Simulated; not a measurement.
# How the conductance of Rh/BeO/Rh changes with thickness, part 2 of 6

Wanted: T(E), the conductance and its decay constant for Rh/BeO/Rh. Both electrodes are Rh fcc(111); the barrier is BeO wurtzite(0001) (whole bilayers). In the first transport cell, after relaxation, the nearest pair of electrode and barrier is Rh–O at 2.14 Å, along the normal, at the lower face and Rh–Be at 2.49 Å, along the normal, at the upper one. All share a net of side 2.709 Å, which strains the lower electrode by +0.0 % and the barrier by +0.0 %, against typed lattice constants near PBE's. The first steps treat the bulk electrodes alone.

PBE DFT, plane waves, PAW files (the session's first sound run).

So far. Step 2 (Layer spacing of the electrode): Little changed from the start: no atom moved by 0.005 Å and no cell edge by 0.1 %.

### 3. Relaxation

System of this step: Rh/BeO/Rh. The cell holds 16 atoms: 8 Rh, 4 O and 4 Be. Its edges and angles: a = 2.709 Å, b = 2.709 Å, c = 40.968 Å, α = 90.0°, β = 90.0°, γ = 120.0°. Vacuum lies along c.

Tunnelling depends exponentially on distance, so the interfaces are relaxed first. A short slab in vacuum serves: only the barrier and the layers next to it are taken over, and later cells can add or drop layers in the barrier's middle. The dipole correction removes the field that unlike faces would set up across the vacuum.

File input.yaml:

```yaml
crystal:
  lattice:
    - [2.709, 0.0, 0.0]
    - [-1.3545, 2.3460628189, 0.0]
    - [0.0, 0.0, 40.9678754081]
  atoms:
    - { symbol: Rh, position: [0.0, 0.0, 0.1952749543] }
    - { symbol: Rh, position: [0.33333333, 0.66666667, 0.2492393134] }
    - { symbol: Rh, position: [0.66666667, 0.33333333, 0.3032036724] }
    - { symbol: Rh, position: [0.0, 0.0, 0.3571680314] }
    - { symbol: O, position: [0.0, 0.0, 0.409159988] }
    - { symbol: Be, position: [0.33333333, 0.66666667, 0.4223737509] }
    - { symbol: O, position: [0.33333333, 0.66666667, 0.4628744714] }
    - { symbol: Be, position: [0.0, 0.0, 0.4760882343] }
    - { symbol: O, position: [0.0, 0.0, 0.5165889549] }
    - { symbol: Be, position: [0.33333333, 0.66666667, 0.5298027178] }
    - { symbol: O, position: [0.33333333, 0.66666667, 0.5703034383] }
    - { symbol: Be, position: [0.0, 0.0, 0.5835172012] }
    - { symbol: Rh, position: [0.0, 0.0, 0.6428319686] }
    - { symbol: Rh, position: [0.33333333, 0.66666667, 0.6967963276] }
    - { symbol: Rh, position: [0.66666667, 0.33333333, 0.7507606866] }
    - { symbol: Rh, position: [0.0, 0.0, 0.8047250457] }
kpoints:
  mp_grid: { grid: [12, 12, 1] }
scf:
  occupations: { method: fermi_dirac, width: 0.1 }
  max_iter: 150
hamiltonian:
  xc: pbe
efield:
  axis: 3
  dipole_correction: true
relax:
  f_tol: 0.04
  max_steps: 60
output:
  forces: true
```

The run is started by

```bash
> dft run input.yaml --threads 4 --pin off --max-ram 10240MiB --backend cpu --events-out ev --progress --plain --runs-dir out
```

Numbers of over 12 decimals in the logs are rounded to 6 here.

Log:

```text
[...]
Crystal: 16 atoms, lattice volume = 260.371 Å³
Basis set: ecut = 420 eV, 5147 PW (Γ), exchange–correlation on 40×40×576 points (8 copies of the dense FFT grid, shifted against one another)
Bands: 101, of which v1, the nominal top of the filled ones, is band 84 counted from 1 (83 counted from 0)
Symmetry: 6 space group operations
[...]
k-points: 19 of 144 (time reversal used)
[...]
SCF iter   1: F=—  HF=-53874.409737 eV  |F-HF|=—  |Δ(HF+E_count)|=         —  Δρ=7.64e-2  dr2=1.13e3  ethr=1.77e-3  p=-0.030 e·Å  D=-2.10e-2 V/Å  ΔV_dip=0.86 eV  dr2_dipole=1.25e3  V_vac-E_F(+/−)=5.73/4.87 eV  ⟨swp⟩=7.9  Hψ=8760  notcnv=0  defer=27
efield: sawtooth ramp at fractional position 0.9500 (placed from the atoms, in the widest stretch of the axis that holds none; the zero of the levels goes with the place), width 0.1000; the density the first Hamiltonian is built on has a dipole p = -0.030 e·Å; the dipole correction subtracts the counter field D = -2.10e-2 V/Å, which shifts the + side's vacuum level by +0.86 eV against the − side's; the planar-averaged density in the ramp window peaks in size at 2.2e-4 e/Å³
[...]
SCF iter   2: F=—  HF=-53872.263378 eV  |F-HF|=—  |Δ(HF+E_count)|=    2.15e0  Δρ=1.88e-2  dr2=1.92e0  ethr=1.77e-3  p=0.004 e·Å  D=3.04e-3 V/Å  ΔV_dip=-0.12 eV  dr2_dipole=1.91e0  V_vac-E_F(+/−)=5.07/5.20 eV  ⟨swp⟩=2.5  Hψ=2408  notcnv=1  defer=62
[...]
SCF iter   8: F=-53872.399204 eV  HF=-53872.399218 eV  |F-HF|=1.40e-5  |Δ(HF+E_count)|=   1.92e-7  Δρ=3.64e-5  dr2=1.31e-5  ethr=2.38e-8  p=-0.002 e·Å  D=-1.28e-3 V/Å  ΔV_dip=0.05 eV  dr2_dipole=3.94e-6  V_vac-E_F(+/−)=5.19/5.13 eV  ⟨swp⟩=3.5  Hψ=6930  notcnv=0
SCF 1 converged in 8 iterations: F = -53872.399204 eV  dr2 = 1.31e-5
[...]
relax step   1: F+E_penalty+E_count = -53872.39920400 eV  Δ(F+E_penalty+E_count) = +0.000e0 eV  max|allowed force component| = 7.877e-1 eV/Å  Δτ_max = 0.0000 Å  (8 SCF iters, dr2 threshold 4.00e-5 eV, accepted)
[...]
SCF iter   1: F=—  HF=-53872.501787 eV  |F-HF|=—  |Δ(HF+E_count)|=         —  Δρ=1.71e-2  dr2=4.20e0  ethr=2.50e-3  p=-0.002 e·Å  D=-1.28e-3 V/Å  ΔV_dip=0.05 eV  dr2_dipole=1.04e0  V_vac-E_F(+/−)=5.14/5.09 eV  ⟨swp⟩=1.0  Hψ=7392  notcnv=0  defer=32
efield: sawtooth ramp at fractional position 0.9500 (handed on by an earlier solve), width 0.1000; the density the first Hamiltonian is built on has a dipole p = -0.002 e·Å; the dipole correction subtracts the counter field D = -1.28e-3 V/Å, which shifts the + side's vacuum level by +0.05 eV against the − side's; the planar-averaged density in the ramp window peaks in size at 1.6e-5 e/Å³
[...]
SCF iter   2: F=—  HF=-53872.459898 eV  |F-HF|=—  |Δ(HF+E_count)|=   4.19e-2  Δρ=8.12e-3  dr2=1.51e-1  ethr=2.50e-3  p=-0.001 e·Å  D=-3.63e-4 V/Å  ΔV_dip=0.01 eV  dr2_dipole=4.68e-2  V_vac-E_F(+/−)=5.21/5.19 eV  ⟨swp⟩=2.0  Hψ=2091  notcnv=0  defer=32
[...]
SCF iter   7: F=-53872.430430 eV  HF=-53872.430436 eV  |F-HF|=6.72e-6  |Δ(HF+E_count)|=   4.94e-6  Δρ=3.18e-5  dr2=7.58e-6  ethr=2.31e-8  p=-0.002 e·Å  D=-1.12e-3 V/Å  ΔV_dip=0.05 eV  dr2_dipole=1.33e-6  V_vac-E_F(+/−)=5.16/5.11 eV  ⟨swp⟩=5.0  Hψ=6772  notcnv=0
SCF 2 converged in 7 iterations: F = -53872.430430 eV  dr2 = 7.58e-6
relax step   2: F+E_penalty+E_count = -53872.43042976 eV  Δ(F+E_penalty+E_count) = -3.123e-2 eV  max|allowed force component| = 4.052e-1 eV/Å  Δτ_max = 0.1668 Å  (7 SCF iters, dr2 threshold 3.88e-5 eV, accepted)
SCF iter   1: F=—  HF=-53872.454214 eV  |F-HF|=—  |Δ(HF+E_count)|=         —  Δρ=4.99e-3  dr2=2.23e-1  ethr=2.00e-3  p=-0.002 e·Å  D=-1.12e-3 V/Å  ΔV_dip=0.05 eV  dr2_dipole=1.36e-2  V_vac-E_F(+/−)=5.17/5.12 eV  ⟨swp⟩=3.8  Hψ=3321  notcnv=0  defer=44
[...]
SCF iter   6: F=-53872.449376 eV  HF=-53872.449382 eV  |F-HF|=5.23e-6  |Δ(HF+E_count)|=   1.41e-7  Δρ=2.66e-5  dr2=4.71e-6  ethr=6.11e-9  p=-0.002 e·Å  D=-1.15e-3 V/Å  ΔV_dip=0.05 eV  dr2_dipole=2.00e-6  V_vac-E_F(+/−)=5.17/5.12 eV  ⟨swp⟩=5.0  Hψ=7150  notcnv=0
SCF 3 converged in 6 iterations: F = -53872.449376 eV  dr2 = 4.71e-6
relax step   3: F+E_penalty+E_count = -53872.44937634 eV  Δ(F+E_penalty+E_count) = -1.895e-2 eV  max|allowed force component| = 2.147e-1 eV/Å  Δτ_max = 0.0484 Å  (6 SCF iters, dr2 threshold 1.03e-5 eV, accepted)
[...]
relax step   4: F+E_penalty+E_count = -53872.45528825 eV  Δ(F+E_penalty+E_count) = -5.912e-3 eV  max|allowed force component| = 2.182e-1 eV/Å  Δτ_max = 0.0346 Å  (7 SCF iters, dr2 threshold 1.22e-5 eV, accepted)
[...]
relax step   5: F+E_penalty+E_count = -53872.45827489 eV  Δ(F+E_penalty+E_count) = -2.987e-3 eV  max|allowed force component| = 8.751e-2 eV/Å  Δτ_max = 0.0181 Å  (5 SCF iters, dr2 threshold 1.34e-5 eV, accepted)
SCF iter   1: F=—  HF=-53872.458420 eV  |F-HF|=—  |Δ(HF+E_count)|=         —  Δρ=4.62e-4  dr2=6.63e-3  ethr=1.16e-5  p=-0.002 e·Å  D=-1.20e-3 V/Å  ΔV_dip=0.05 eV  dr2_dipole=1.59e-4  V_vac-E_F(+/−)=5.17/5.12 eV  ⟨swp⟩=2.0  Hψ=3609  notcnv=0  defer=57
[...]
SCF iter   7: F=-53872.458626 eV  HF=-53872.458626 eV  |F-HF|=7.69e-9  |Δ(HF+E_count)|=   1.30e-7  Δρ=2.20e-6  dr2=2.69e-8  ethr=5.95e-11  p=-0.002 e·Å  D=-1.20e-3 V/Å  ΔV_dip=0.05 eV  dr2_dipole=4.90e-9  V_vac-E_F(+/−)=5.17/5.12 eV  ⟨swp⟩=4.8  Hψ=6524  notcnv=0
SCF 6 converged in 7 iterations: F = -53872.458626 eV  dr2 = 2.69e-8
relax step   6: F+E_penalty+E_count = -53872.45862646 eV  Δ(F+E_penalty+E_count) = -3.516e-4 eV  max|allowed force component| = 2.683e-2 eV/Å  Δτ_max = 0.0042 Å  (7 SCF iters, accepted)
SCF converged after 7 iterations
Free energy (F): -53872.458626 eV
[...]
Internal energy: -53872.041861 eV  (E = F + TS)
E sigma→0 (E₀):  -53872.250244 eV
Entropy (-TS):   -0.416766 eV (-26.048 meV/atom)
Fermi energy:    9.429314 eV
Dipole field:    D = -0.001284 V/Å  (p = -0.001847 e·Å, saw-weighted, corrected)
Work function:   Φ+ = 5.1727 eV   Φ− = 5.1201 eV
Levels:          The Fermi level and band energies are counted from a zero that moves with the ramp; work functions are not
[...]
--- Forces (eV/Å), atoms counted from 1 ---
  atom   1  Rh     0.00000000     0.00000000    -0.00154485
  atom   2  Rh     0.00000000     0.00000000    -0.00030457
  atom   3  Rh     0.00000000     0.00000000    -0.00024956
  atom   4  Rh     0.00000000    -0.00000000    -0.00139730
  atom   5  O     -0.00000000     0.00000000    -0.00348170
  atom   6  Be     0.00000000     0.00000000     0.02683383
  atom   7  O      0.00000000    -0.00000000    -0.01983304
  atom   8  Be     0.00000000     0.00000000    -0.01519740
  atom   9  O     -0.00000000     0.00000000     0.02530131
  atom  10  Be    -0.00000000     0.00000000    -0.01473984
  atom  11  O      0.00000000    -0.00000000     0.00550140
  atom  12  Be     0.00000000    -0.00000000     0.00117583
  atom  13  Rh     0.00000000     0.00000000    -0.00252892
  atom  14  Rh     0.00000000     0.00000000    -0.00060670
  atom  15  Rh    -0.00000000    -0.00000000    -0.00019579
  atom  16  Rh    -0.00000000     0.00000000     0.00133597
  max |Σ_I F_I| component: 6.87e-5 eV/Å
--- Relaxed structure (6 steps of the walk, 6 accepted, 0 SCFs on fresh bases) ---
  F+E_penalty+E_count = -53872.45862646 eV   max|allowed force component| = 2.683e-2 eV/Å
  atoms:
    - { symbol: Rh, position: [3.225466336458989e-17, -6.013708053499516e-17, 0.197596] }
    - { symbol: Rh, position: [0.333333, 0.666667, 0.250607] }
    - { symbol: Rh, position: [0.666667, 0.333333, 0.304297] }
    - { symbol: Rh, position: [2.779341859674978e-17, -6.013708053499516e-17, 0.357188] }
    - { symbol: O, position: [2.8425116876707414e-17, -6.013708053499516e-17, 0.409505] }
    - { symbol: Be, position: [0.333333, 0.666667, 0.420890] }
    - { symbol: O, position: [0.333333, 0.666667, 0.462592] }
    - { symbol: Be, position: [2.5640797407605647e-17, -6.013708053499516e-17, 0.474997] }
    - { symbol: O, position: [2.7262831585173046e-17, -6.013708053499516e-17, 0.516335] }
    - { symbol: Be, position: [0.333333, 0.666667, 0.528751] }
    - { symbol: O, position: [0.333333, 0.666667, 0.570255] }
    - { symbol: Be, position: [2.5999074997288627e-17, -6.013708053499516e-17, 0.582611] }
    - { symbol: Rh, position: [2.8736653548508474e-17, -6.013708053499516e-17, 0.643338] }
    - { symbol: Rh, position: [0.333333, 0.666667, 0.697197] }
    - { symbol: Rh, position: [0.666667, 0.333333, 0.750789] }
    - { symbol: Rh, position: [2.5886854952557233e-17, -6.013708053499516e-17, 0.803761] }
```

Elapsed: 62 s, on 4 threads of Arm Neoverse V1, shared host; peak memory 0.94 GiB; 4.1 min of CPU time.

This run has no spin polarisation, although Rh can carry a moment.

Relaxation path:

```csv
step,energy less that of the first step (eV),largest force component (eV/Å)
1,0.0000,0.7876
2,-0.0312,0.4052
3,-0.0502,0.2147
4,-0.0561,0.2182
5,-0.0591,0.0875
6,-0.0594,0.0268
```

The run keeps the 6 symmetry operations that it works with, so distortions that break them were not tested.

The atoms that moved most (Å):

```
atom     dx     dy      dz  length
 Rh1  0.000  0.000   0.095   0.095
 Be6  0.000  0.000  -0.061   0.061
 Rh2  0.000  0.000   0.056   0.056
 Rh3  0.000  0.000   0.045   0.045
 Be8  0.000  0.000  -0.045   0.045
Be10  0.000  0.000  -0.043   0.043
Rh16  0.000  0.000  -0.039   0.039
Be12  0.000  0.000  -0.037   0.037
```

This step gave:

- free energy: -53872.4586 eV
- Fermi energy: 9.429 eV
- work function, upper face: 5.173 eV
- work function, lower face: 5.120 eV
- dipole moment: -0.001847 e·Å
- dipole field: -0.001284 V/Å

The largest force component on a free atom ends at 0.027 eV/Å. The work functions of the outer faces are 5.12 and 5.17 eV.

(Part 2 of 6 ends here.)

[Logs are printed without paths, hosts, clocks, repeated set-up lines and the standing remarks that a program may print on its own settings, such as how far it seeks lower states.]

[Hosts, paths, dates, database ids (printed as entryN), source tags and the programs' standing remarks are cut or masked in the printed files.]
